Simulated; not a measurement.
**C, diamond: band edges under a change of volume**

How fast do the gaps move when the cell is scaled evenly?

Calculated with an electronic-structure code, PBEsol, PAW files of the set soft_1, cutoff 600 eV, Fermi–Dirac smearing 0.02 eV, k-mesh 13×13×13, no spin polarisation, no spin-orbit coupling.

Reference cell, relaxed at zero pressure with PBEsol (Fd-3m): a = 2.5129 Å, b = 2.5129 Å, c = 2.5129 Å, α = 60.00°, β = 60.00°, γ = 60.00°.

```
atom       x       y       z
   C  0.5000  0.5000  0.5000
   C  0.7500  0.7500  0.7500
```

Levels are read on the k-mesh and along lines from Γ to X = (0.5, 0, 0.5), L = (0.5, 0.5, 0.5), K = (0.375, 0.375, 0.75) and W = (0.5, 0.25, 0.75) in the reciprocal basis of this cell (the letters only name these points), and count from the highest filled level.

```csv
ln(V/V0),gap (eV),direct gap at Γ (eV),lowest empty along Γ–X (Γ left out) (eV)
−0.0619,4.183,5.742,4.183
−0.0408,4.133,5.683,4.133
−0.0202,4.085,5.627,4.085
0.0000,4.039,5.571,4.039
0.0392,3.950,5.463,3.950
0.0583,3.908,5.411,3.908
```

**Question.** Fit the direct gap at Γ and give it at ln(V/V0) = 0.0198, a row left out above.

A straight line through the 6 rows: the means are −0.004233 for ln(V/V0) and 5.5828 for the level, Σ(Δx)² = 0.01073 and ΣΔxΔy = −0.02955, so the slope is −0.02955/0.01073 = −2.7531 and the intercept 5.5828 − (−2.7531)(−0.004233) = 5.5712.

The slope is the volume deformation potential of this gap, −2.75 eV, as a mean over the range. The line gives 5.517 eV. The run itself gives 5.516 eV, so the estimate misses by 0.001 eV, a rounding's worth.

The gap lies below the direct one at Γ in every row. Semilocal functionals give gaps that are too small, and the error differs from valley to valley, so the order of close valleys can be wrong too.

Wall times in the study that this comes from, which may hold more runs than are used here (PBEsol, C, 2 atoms, k-mesh 13×13×13, cutoff 600 eV), all on 8 threads of Arm Neoverse V2, shared host:

| run | runs | wall time |
| --- | --- | --- |
| cell relaxation | 1 | 0.84 s |
| relaxation of atoms and bands | 7 | 0.55 to 0.61 s each |

[Logs are printed without paths, hosts, clocks, repeated set-up lines and the standing remarks that a program may print on its own settings, such as how far it seeks lower states.]
